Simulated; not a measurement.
# 1T-CrTe2 monolayer in a perpendicular field, part 2 of 3

Aim: how the 1T-CrTe2 monolayer screens a field along its normal, and what the field does to its bands. A positive field points along +c.

Plane-wave DFT, PBE-D3(BJ), built-in PAW.

So far. Step 2 (Relaxation): The lattice constant a goes from 3.690 to 3.627 Å.

**3. Single point, field 0**

A sawtooth potential applies the field, turning back in the middle of the vacuum. With the dipole correction the typed value is the field outside the slab. The induced dipole is small, so the SCF threshold is tight.

The cell differs from the one that the last finished run ended in (c 37.355 → 21.351 Å).

File input.yaml:

```yaml
crystal:
  lattice:
    - [3.6267592523, 0.0, 0.0]
    - [-1.8133796262, 3.1408656459, 0.0]
    - [0.0, 0.0, 21.3506121021]
  atoms:
    - { symbol: Te, position: [0.6666666667, 0.3333333333, 0.4215335821], spin: -0.13 }
    - { symbol: Cr, position: [0.0, 0.0, 0.5], spin: 2.61 }
    - { symbol: Te, position: [0.3333333333, 0.6666666667, 0.5784664179], spin: -0.13 }
magnetization:
  spin_polarized: true
kpoints:
  mp_grid: { grid: [18, 18, 1] }
  band_path:
    path: [[0, 0, 0], [0.5, 0, 0], [0.33333333, 0.33333333, 0], [0, 0, 0]]
    npoints: 16
hamiltonian:
  xc: pbe
  dispersion: d3bj
scf:
  occupations: { method: fermi_dirac, width: 0.02585 }
  convergence: { dr2_threshold: 1.0e-10 }
efield:
  axis: 3
  dipole_correction: true
  ramp_position: 0.97
  ramp_width: 0.06
  amplitude: 0
output:
  dos: { projected: true, e_range: [-6, 5] }
  write_potential: true
  write_density: true
  volumetric_format: npy
  elf: true
```

Command:

```
dft run input.yaml --threads 2 --pin off --max-ram 3072MiB --backend cpu --events-out ev --progress --plain --runs-dir out
```

Numbers of over 12 decimals in the logs are rounded to 6 here.

The program printed:

```text
[...]
Crystal: 3 atoms, lattice volume = 243.208 Å³
Basis set: ecut = 420 eV, 4667 PW (Γ)
Bands: 30, of which v1, the nominal top of the filled ones, is band 23 counted from 1 (22 counted from 0)
Symmetry: 6 space group operations
k-points: 37 of 324 (time reversal used)
[...]
Starting moments: Σ|m| = 2.87 μB on 3 of 3 sites
[...]
SCF iter   1: F=—  HF=-17339.783997 eV  |F-HF|=—  |Δ(HF+E_count)|=         —  Δρ=2.09e-2 (↑2.09e-2 ↓1.81e-2)  dr2=3.63e0  dr2_m=7.20e-2  M=2.114 μB ∫|m|=2.673 μB  β_m=1.00  ethr=3.10e-3  p=0.000 e·Å  D=5.17e-14 V/Å  ΔV_dip=-0.00 eV  dr2_dipole=1.37e-9  V_vac-E_F(+/−)=5.08/5.08 eV  ⟨swp⟩=10.9  Hψ=12196  notcnv=0
[...]
efield: sawtooth ramp at fractional position 0.9700 (set: `efield.ramp_position`, or a place that a band, a saddle search or an elastic batch's reference lends), width 0.0600; the density the first Hamiltonian is built on has a dipole p = 0.000 e·Å; the dipole correction subtracts the counter field D = 5.17e-14 V/Å, which shifts the + side's vacuum level by -0.00 eV against the − side's; the planar-averaged density in the ramp window peaks in size at 1.3e-6 e/Å³
[...]
SCF iter   2: F=—  HF=-17339.291689 eV  |F-HF|=—  |Δ(HF+E_count)|=   4.92e-1  Δρ=1.54e-2 (↑5.62e-3 ↓1.54e-2)  dr2=1.05e0  dr2_m=8.50e-2  M=2.309 μB ∫|m|=2.986 μB  β_m=0.42  ethr=3.10e-3  p=-0.000 e·Å  D=-1.22e-5 V/Å  ΔV_dip=0.00 eV  dr2_dipole=5.92e-9  V_vac-E_F(+/−)=5.03/5.03 eV  ⟨swp⟩=2.6  Hψ=3934  notcnv=0  defer=152
density mixer auto → msr1: a metal under ldos (density of states about μ 1.01 of a free-electron gas's, 32 screened modes)
SCF iter   3: F=—  HF=-17339.226907 eV  |F-HF|=—  |Δ(HF+E_count)|=   6.48e-2  Δρ=8.50e-3 (↑7.00e-3 ↓8.50e-3)  dr2=5.64e-2  dr2_m=1.22e-1  M=2.431 μB ∫|m|=3.218 μB  β_m=0.71  ethr=2.28e-3  p=-0.000 e·Å  D=-1.14e-5 V/Å  ΔV_dip=0.00 eV  dr2_dipole=2.76e-9  V_vac-E_F(+/−)=4.98/4.98 eV  ⟨swp⟩=2.2  Hψ=3017  notcnv=0  defer=152
[...]
SCF iter  12: F=-17339.266581 eV  HF=-17339.266581 eV  |F-HF|=2.55e-11  |Δ(HF+E_count)|=  1.42e-10  Δρ=3.62e-8 (↑3.62e-8 ↓3.43e-8)  dr2=3.72e-13  dr2_m=2.64e-12  M=2.450 μB ∫|m|=3.286 μB  ethr=1.00e-12  p=0.000 e·Å  D=1.52e-8 V/Å  ΔV_dip=-0.00 eV  dr2_dipole=2.16e-14  V_vac-E_F(+/−)=5.02/5.02 eV  ⟨swp⟩=10.2  Hψ=8060  notcnv=0
SCF 1 converged in 12 iterations: F = -17339.266581 eV  dr2 = 3.72e-13
[...]
NSCF: frozen V_eff on 49 k-points
efield: sawtooth ramp at fractional position 0.9700 (kept from the solve that this one continues, or follows in the run), width 0.0600; the density the first Hamiltonian is built on has a dipole p = 0.000 e·Å; the dipole correction subtracts the counter field D = 1.52e-8 V/Å, which shifts the + side's vacuum level by -0.00 eV against the − side's; the planar-averaged density in the ramp window peaks in size at 1.6e-6 e/Å³
SCF converged after 12 iterations
Magnetization: 2.4495 μB (24.2248 up, 21.7752 down)
Absolute magnetization: 3.2900 μB (∫|ρ↑−ρ↓|, with the PAW one-centre terms)
[...]
Per-site moments (μB) at R_I (Å): [(-0.125431, 1.106170), (2.631816, 1.106170), (-0.125431, 1.106170)]
Free energy (F): -17339.266581 eV
[...]
Internal energy: -17339.263321 eV  (E = F + TS)
E sigma→0 (E₀):  -17339.264951 eV
Entropy (-TS):   -0.003260 eV (-1.087 meV/atom)
Fermi energy:    -0.154933 eV
Dipole field:    D = -0.000000 V/Å  (p = -0.000000 e·Å, saw-weighted, corrected)
Work function:   Φ+ = 5.0200 eV   Φ− = 5.0200 eV
Levels:          The Fermi level and band energies are counted from a zero that moves with the ramp; work functions are not
[...]
--- Band table (eV; the first three rows and the last of 74) ---
  k-point 0 ↑: bands = [... 19 lower, -1.4786, -1.2377, -1.2377, -1.1346, 1.5807, 1.5807, 3.0789, 3.0789, ... 3 higher]
  k-point 1 ↑: bands = [... 19 lower, -1.4484, -1.2640, -1.2008, -1.1468, 1.3401, 1.5352, 2.7861, 3.0173, ... 3 higher]
  k-point 2 ↑: bands = [... 19 lower, -1.5331, -1.3342, -1.2110, -1.0357, 0.7992, 1.3964, 2.1765, 2.8709, ... 3 higher]
  k-point 36 ↓: bands = [... 19 lower, -3.0711, -1.8235, -1.8235, 1.9103, 1.9844, 1.9844, 2.5201, 2.5201, ... 3 higher]
```

Elapsed: 38 s, on 2 threads of Intel Xeon Platinum 8488C (Sapphire Rapids), shared host; peak memory 0.9 GiB.

Numbers from this step:

```
energy at zero smearing   : -17339.2650 eV
total moment              : 2.450 μB
site moments              : -0.1254, 2.632, -0.1254 μB
work function, upper face : 5.020 eV
dipole along the normal   : -2.21e-7 e·Å
```

Running mean over a fixed 2.5 Å (it still follows the layers) of the planar mean; the ramp of the sawtooth is left out. Electron's electrostatic potential energy less the Fermi level against z:

```
z (Å)  electron's electrostatic potential energy less the Fermi level (eV)
  3.0                                                                 5.02
  3.5                                                                 5.02
  4.0                                                                 5.02
  4.5                                                                 5.02
  5.0                                                                 5.02
  5.5                                                                 5.00
  6.0                                                                 4.95
  6.5                                                                 4.74
  7.0                                                                 3.89
  7.5                                                                 2.49
  8.0                                                                 1.52
  8.5                                                              -0.0969
  9.0                                                                -1.85
  9.5                                                                -3.39
 10.0                                                                -4.21
 10.5                                                                -5.10
 11.0                                                                -4.86
 11.5                                                                -3.97
 12.0                                                                -3.03
 12.5                                                                -1.32
 13.0                                                                0.436
 13.5                                                                 1.83
 14.0                                                                 2.86
 14.5                                                                 4.26
 15.0                                                                 4.83
 15.5                                                                 4.97
 16.0                                                                 5.01
 16.5                                                                 5.02
 17.0                                                                 5.02
 17.5                                                                 5.02
 18.0                                                                 5.02
```

The density of states has structure finer than the step of the table below, so its rows give means over 0.2 eV, whole bins alone (the curve runs from -6 to 1.99 eV). Peaks (eV: height): total -1.97: 5.69, -1.73: 6.89, -1.04: 5.63, -0.98: 5.02, -0.62: 6.25, -0.43: 5.42, -0.29: 6.23; up -3.99: 3.55, -1.97: 4.47, -1.73: 4.51, -1.04: 3.81, -0.62: 5.50, -0.43: 4.90, -0.29: 5.83; down -3.88: 2.28, -1.73: 2.37, -1.62: 2.94, -1.40: 2.61, -0.98: 3.45, -0.82: 2.46, 1.36: 2.36.

Density of states against energy, zero at the Fermi level; means over each step; values in states/eV a cell:

```
energy (eV)  total     up   down
       -5.4      0      0      0
       -5.2  0.268  0.268      0
       -5.0  0.678  0.440  0.238
       -4.8  0.898  0.467  0.431
       -4.6   1.10  0.647  0.453
       -4.4   1.43  0.889  0.545
       -4.2   2.68   1.24   1.44
       -4.0   3.52   2.12   1.39
       -3.8   3.06   1.42   1.65
       -3.6   2.11   1.00   1.11
       -3.4   1.75  0.600   1.15
       -3.2   1.08  0.602  0.480
       -3.0   2.07   1.70  0.375
       -2.8   2.58   1.71  0.870
       -2.6   2.91   1.30   1.61
       -2.4   2.63   1.49   1.14
       -2.2   3.75   2.62   1.13
       -2.0   4.36   2.99   1.37
       -1.8   4.03   2.26   1.77
       -1.6   3.85   1.59   2.25
       -1.4   4.40   2.08   2.32
       -1.2   3.60   1.60   2.00
       -1.0   4.39   2.28   2.11
       -0.8   3.50   2.02   1.47
       -0.6   2.63   1.90  0.735
       -0.4   3.02   2.52  0.498
       -0.2   3.28   2.91  0.364
        0.0   1.69   1.39  0.297
        0.2   1.08  0.840  0.244
        0.4  0.799  0.597  0.202
        0.6  0.625  0.459  0.165
        0.8  0.888  0.355  0.533
        1.0   1.15  0.372  0.773
        1.2   2.09   1.07   1.01
        1.4   2.49   1.07   1.41
        1.6   2.27   1.54  0.727
        1.8   1.78   1.01  0.765
```

Projected DOS per atom over height of the atomic layer and energy from the Fermi level. Layers: Te Cr Te from below.

Values in states/eV, 22 rows by 3 columns, each cell a mean:
```
0.43 1.29 0.43
0.45 1.58 0.45
0.27 0.97 0.27
0.20 0.36 0.20
0.27 0.29 0.27
0.44 0.87 0.44
0.50 1.89 0.50
0.91 1.32 0.91
1.04 2.00 1.04
1.19 1.67 1.19
1.26 1.49 1.26
1.02 1.65 1.02
0.93 0.88 0.93
0.72 0.77 0.72
0.50 0.35 0.50
0.93 0.45 0.93
1.39 0.52 1.39
0.70 0.35 0.70
0.35 0.24 0.35
0.18 0.14 0.18
0.00 0.00 0.00
0.00 0.00 0.00
```
Columns: height of the atomic layer (Å) from 9 to 12.4; rows upwards: energy from the Fermi level (eV) from -5.96 to 1.96.

Projected DOS per atom, spin up over height of the atomic layer and energy from the Fermi level. Layers: Te Cr Te from below.

Values in states/eV, 22 rows by 3 columns, each cell a mean:
```
0.30 0.43 0.30
0.38 0.50 0.38
0.21 0.26 0.21
0.15 0.09 0.15
0.21 0.21 0.21
0.34 0.78 0.34
0.31 1.80 0.31
0.43 1.17 0.43
0.33 1.42 0.33
0.38 1.05 0.38
0.60 1.09 0.60
0.55 1.37 0.55
0.36 0.63 0.36
0.49 0.67 0.49
0.19 0.23 0.19
0.41 0.28 0.41
0.72 0.35 0.72
0.36 0.23 0.36
0.18 0.15 0.18
0.13 0.11 0.13
0.00 0.00 0.00
0.00 0.00 0.00
```
Columns: height of the atomic layer (Å) from 9 to 12.4; rows upwards: energy from the Fermi level (eV) from -5.96 to 1.96.

Projected DOS per atom, spin down over height of the atomic layer and energy from the Fermi level. Layers: Te Cr Te from below.

Ten even steps from '_' (0.00 states/eV) to '@' (1.08 states/eV), each cell a mean:
```
..##..
__@@__
__**__
__::__
______
______
..__..
==..==
**++**
##++##
**--**
==::==
++::++
::__::
::..::
==..==
**..**
--..--
..__..
______
______
______
```
Columns: height of the atomic layer (Å) from 9 to 12.4; rows upwards: energy from the Fermi level (eV) from -5.96 to 1.96.

Deep bands are left out, so band numbers here count from the lowest band kept and differ from the log's. The electronic bands at the labelled points (eV, zero at the Fermi level; # counts the bands kept):

```
  point  up #6  up #7  up #8  up #9  down #4  down #5  down #6  down #7
      Γ  -1.08  -0.98   1.74   1.74    -0.97     1.36     1.36     1.38
halfway  -1.20  -0.90  -0.03   0.86    -1.10    -0.92    -0.02     1.07
      M  -1.28  -0.60  -0.48  -0.35    -1.72    -1.40    -0.53     0.72
halfway  -1.88  -0.64  -0.40  -0.32    -2.04    -1.72    -1.66     1.45
      K  -2.09  -0.70  -0.31  -0.31    -2.92    -1.67    -1.67     2.07
halfway  -0.98  -0.93  -0.03   0.27    -1.42    -1.19    -0.74     1.52
      Γ  -1.08  -0.98   1.74   1.74    -0.97     1.36     1.36     1.38
```

Spin density in the ca plane at fractional y = 0.000, with atoms of Cr within 0.2 Å of it.

Values in e/Å³, 5 rows by 16 columns, each cell a mean:
```
0.0 0.0 0.0 0.0 0.0 0.0 0.0 0.0 0.7 0.7 0.0 0.0 0.0 0.0 0.0 0.0
0.0 0.0 0.0 0.0 0.0 0.0 0.0 0.0 0.1 0.1 0.0 0.0 0.0 0.0 0.0 0.0
0.0 0.0 0.0 0.0 0.0 0.0 0.0 0.0 0.0 0.0 0.0 0.0 0.0 0.0 0.0 0.0
0.0 0.0 0.0 0.0 0.0 0.0 0.0 0.0 0.1 0.1 0.0 0.0 0.0 0.0 0.0 0.0
0.0 0.0 0.0 0.0 0.0 0.0 0.0 0.0 1.2 1.2 0.0 0.0 0.0 0.0 0.0 0.0
```
Columns run along c (16.0 Å, from fractional 0.09 to 0.84 of the cell), rows up along a (3.6 Å). Atoms in or near the plane, at fractional coordinates: Cr at (0.50, 0.00).

Valence density in the ca plane at fractional y = 0.000, with atoms of Cr within 0.2 Å of it. It is the smooth field of the valence electrons, not physical close to the nuclei.

Values in units of 1e0 e/Å³, 5 rows by 16 columns, each cell a mean:
```
0.0 0.0 0.0 0.0 0.0 0.0 0.1 0.2 3.8 3.8 0.2 0.1 0.0 0.0 0.0 0.0
0.0 0.0 0.0 0.0 0.0 0.0 0.2 0.3 0.3 0.3 0.3 0.2 0.0 0.0 0.0 0.0
0.0 0.0 0.0 0.0 0.0 0.0 0.2 0.4 0.2 0.2 0.4 0.2 0.0 0.0 0.0 0.0
0.0 0.0 0.0 0.0 0.0 0.0 0.1 0.3 0.5 0.5 0.3 0.1 0.0 0.0 0.0 0.0
0.0 0.0 0.0 0.0 0.0 0.0 0.0 0.2 5.9 5.9 0.2 0.0 0.0 0.0 0.0 0.0
```
Columns run along c (16.0 Å, from fractional 0.09 to 0.84 of the cell), rows up along a (3.6 Å). Atoms in or near the plane, at fractional coordinates: Cr at (0.50, 0.00).

Electrostatic potential energy in the ca plane at fractional y = 0.000, with atoms of Cr within 0.2 Å of it. With pseudopotentials it is smooth inside the atoms' cores, unlike the true potential.

Ten even steps from '0' (-27 eV) to '9' (5 eV), each cell a mean:
```
99999999999999999999973000068999999999999999
99999999999999999998886201478899999999999999
99999999999999999987778767787788999999999999
99999999999999999875568888876568999999999999
99999999999999999875468899875467999999999999
99999999999999999876678888876678999999999999
99999999999999999988887534688889999999999999
99999999999999999999884000278999999999999999
99999999999999999999972000058999999999999999
```
Columns run along c (16.0 Å, from fractional 0.09 to 0.84 of the cell; values clipped at the 3rd and 97th percentile), rows up along a (3.6 Å). Atoms in or near the plane, at fractional coordinates: Cr at (0.50, 0.00).

The work function of the upper face is 5.02 eV.

**4. Single point, field 0.1 V/Å**

Changes to input.yaml since step 3:

```diff
@@ -27,5 +27,4 @@
   ramp_width: 0.06
-  amplitude: 0
+  amplitude: 0.1
 output:
-  dos: { projected: true, e_range: [-6, 5] }
   write_potential: true
@@ -33,2 +32 @@
   volumetric_format: npy
-  elf: true
```

The program printed:

```text
[...]
Crystal: 3 atoms, lattice volume = 243.208 Å³
Basis set: ecut = 420 eV, 4667 PW (Γ)
Bands: 30, of which v1, the nominal top of the filled ones, is band 23 counted from 1 (22 counted from 0)
Symmetry: 6 space group operations
k-points: 37 of 324 (time reversal used)
[...]
Starting moments: Σ|m| = 2.87 μB on 3 of 3 sites
[...]
k-point 1 ↑: bands = [... 19 lower, -1.4493, -1.2645, -1.2020, -1.1465, 1.3395, 1.5346, 2.7855, 3.0168, ... 3 higher]
  k-point 2 ↑: bands = [... 19 lower, -1.5338, -1.3348, -1.2119, -1.0359, 0.7986, 1.3958, 2.1759, 2.8703, ... 3 higher]
  k-point 36 ↓: bands = [... 19 lower, -3.0716, -1.8340, -1.8141, 1.9097, 1.9820, 1.9855, 2.5190, 2.5201, ... 3 higher]
[key lines of the parts left out:]
SCF converged after 13 iterations
Magnetization: 2.4495 μB (24.2248 up, 21.7752 down)
Free energy (F): -17339.268492 eV
Fermi energy:    -0.155524 eV
Dipole field:    D = 0.028443 V/Å  (p = 0.038230 e·Å, saw-weighted, corrected)
```

It took 37 s on 2 threads; peak memory 0.9 GiB; 72 s of CPU time.

The dipole is 0.0382 e·Å.

(Part 2 of 3 ends here.)

[Logs are printed without paths, hosts, clocks, repeated set-up lines and the standing remarks that a program may print on its own settings, such as how far it seeks lower states.]

[Hosts, paths, dates, database ids (printed as entryN), source tags and the programs' standing remarks are cut or masked in the printed files.]

[Maps of the electrostatic potential energy from the program leave out the sawtooth potential of an applied field or a dipole correction, so their vacuum need not be flat; planar profiles and work functions include it.]
